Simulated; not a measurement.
## Simulated STM of Hf2CF2 MXene, 2 layers, AB

Aim: Tersoff-Hamann images and vacuum spectra of Hf2CF2 MXene, 2 layers, AB.

Program: an electronic-structure code. Level of theory: plane-wave DFT, LDA, built-in PAW, in the first sound run; inputs show where later runs differ. Results are calculated unless marked as measured.

## 1. The starting structure

The cell holds 10 atoms: 4 F, 4 Hf and 2 C. Its edges and angles: a = 3.289 Å, b = 3.289 Å, c = 54.781 Å, α = 90.0°, β = 90.0°, γ = 120.0°. Vacuum lies along c.

## 2. Relaxation

The starting cell is a guess, so the in-plane lattice and the atoms are relaxed first, with the slab cut off from its images along the normal.

The input, input.yaml:

```yaml
crystal:
  lattice:
    - [3.289, 0.0, 0.0]
    - [-1.6445, 2.848357553, 0.0]
    - [0.0, 0.0, 54.7813648066]
  atoms:
    - { symbol: F, position: [0.3333333333, 0.6666666667, 0.3915565097] }
    - { symbol: Hf, position: [0.6666666667, 0.3333333333, 0.4097668889] }
    - { symbol: C, position: [0.0, 0.0, 0.4334565465] }
    - { symbol: Hf, position: [0.3333333333, 0.6666666667, 0.4571462041] }
    - { symbol: F, position: [0.6666666667, 0.3333333333, 0.4753565833] }
    - { symbol: F, position: [0.6666666667, 0.3333333333, 0.5246434167] }
    - { symbol: Hf, position: [0.0, 0.0, 0.5428537959] }
    - { symbol: C, position: [0.3333333333, 0.6666666667, 0.5665434535] }
    - { symbol: Hf, position: [0.6666666667, 0.3333333333, 0.5902331111] }
    - { symbol: F, position: [0.0, 0.0, 0.6084434903] }
  periodic: [true, true, false]
kpoints:
  mp_grid: { grid: [10, 10, 1] }
hamiltonian:
  xc: lda
scf:
  occupations: { method: fermi_dirac, width: 0.05 }
  convergence: { dr2_threshold: 1.0e-09 }
relax:
  f_tol: 0.015
  max_steps: 90
  cell: {}
output:
  write_potential: true
  write_density: true
  volumetric_format: npy
```

Launch:

```
dft run input.yaml --threads 4 --pin off --max-ram 6144MiB --backend cpu --events-out ev --progress --plain --runs-dir out
```

Planned after this: band densities for the images; another functional: hamiltonian.xc = "rpbe"; another functional: hamiltonian.xc = "r2scan"; the same run with other settings; varying the input: efield.ramp_width = 0.15. Settings of the main run: cutoff 600 eV, 24×24×1 k-mesh, Fermi-Dirac occupations, smearing width 0.05 eV, surface Hf2CF2 MXene, 2 layers, AB, biases (-1, -1.5, -2.5, 1, 1.5, 2.5) V, heights (2.5, 4) Å.

What does the calculation give for the empty states, sample bias +1 V, setpoint the mean density at 2.5 Å; and empty states, sample bias +2.5 V, setpoint the mean density at 4 Å?

The bright spots lie over F in the filled states and over F or, by bias and height, over Hf in the empty states, with corrugations from 0.0058 to 0.54 Å. Between 3 and 5 Å the density falls as exp(−2κz) with κ from 0.78 to 1.26 Å⁻¹, so the current drops by a factor of 4.7 to 13 per ångström. The Tersoff-Hamann model takes an s-wave tip and leaves out forces between tip and sample. Images nearer than 3 Å are at the edge of what it can describe.

- work function: 3.74 eV
- filled states, sample bias -1 V, setpoint the mean density at 2.5 Å: corrugation 0.37 Å, highest over F
- filled states, sample bias -1 V, setpoint the mean density at 4 Å: corrugation 0.11 Å, highest over F
- filled states, sample bias -1.5 V, setpoint the mean density at 2.5 Å: corrugation 0.41 Å, highest over F
- filled states, sample bias -1.5 V, setpoint the mean density at 4 Å: corrugation 0.13 Å, highest over F
- filled states, sample bias -2.5 V, setpoint the mean density at 2.5 Å: corrugation 0.43 Å, highest over F
- filled states, sample bias -2.5 V, setpoint the mean density at 4 Å: corrugation 0.14 Å, highest over F
- empty states, sample bias +1 V, setpoint the mean density at 2.5 Å: corrugation 0.54 Å, highest over F
- empty states, sample bias +1 V, setpoint the mean density at 4 Å: corrugation 0.098 Å, highest over F
- empty states, sample bias +1.5 V, setpoint the mean density at 2.5 Å: corrugation 0.23 Å, highest over F
- empty states, sample bias +1.5 V, setpoint the mean density at 4 Å: corrugation 0.037 Å, highest over F
- empty states, sample bias +2.5 V, setpoint the mean density at 2.5 Å: corrugation 0.065 Å, highest over Hf
- empty states, sample bias +2.5 V, setpoint the mean density at 4 Å: corrugation 0.0058 Å, too flat to name a site

The main runs have no spin polarisation; a magnetic state could lie lower and would change these results. Spin-orbit coupling is left out, which matters for the bands of elements this heavy. The MXene's terminations sit over the metal atoms of its far layer; the site over carbon or nitrogen, which some compounds prefer, was not run.

Wall times in the study that this comes from, which may hold more runs than are used here (Hf2CF2, 10 atoms), all on 4 threads of Arm Neoverse V2, shared host:

| run | level | k-mesh | cutoff | wall time |
| --- | --- | --- | --- | --- |
| cell relaxation | LDA | 10×10×1 | 420 eV | 1.9 min |
| SCF and DOS | LDA | 24×24×1 | 600 eV | 100 s |
| SCF | RPBE | 24×24×1 | 600 eV | 85 s |
| SCF | r2SCAN | 24×24×1 | 600 eV | 2.6 min |
| SCF (altered settings) | LDA | 5×5×1 | 600 eV | 7.3 s |
| SCF (altered settings) | LDA | 24×24×1 | 600 eV | 86 s |

[Logs are printed without paths, hosts, clocks, repeated set-up lines and the standing remarks that a program may print on its own settings, such as how far it seeks lower states.]

[Hosts, paths, dates, database ids (printed as entryN), source tags and the programs' standing remarks are cut or masked in the printed files.]
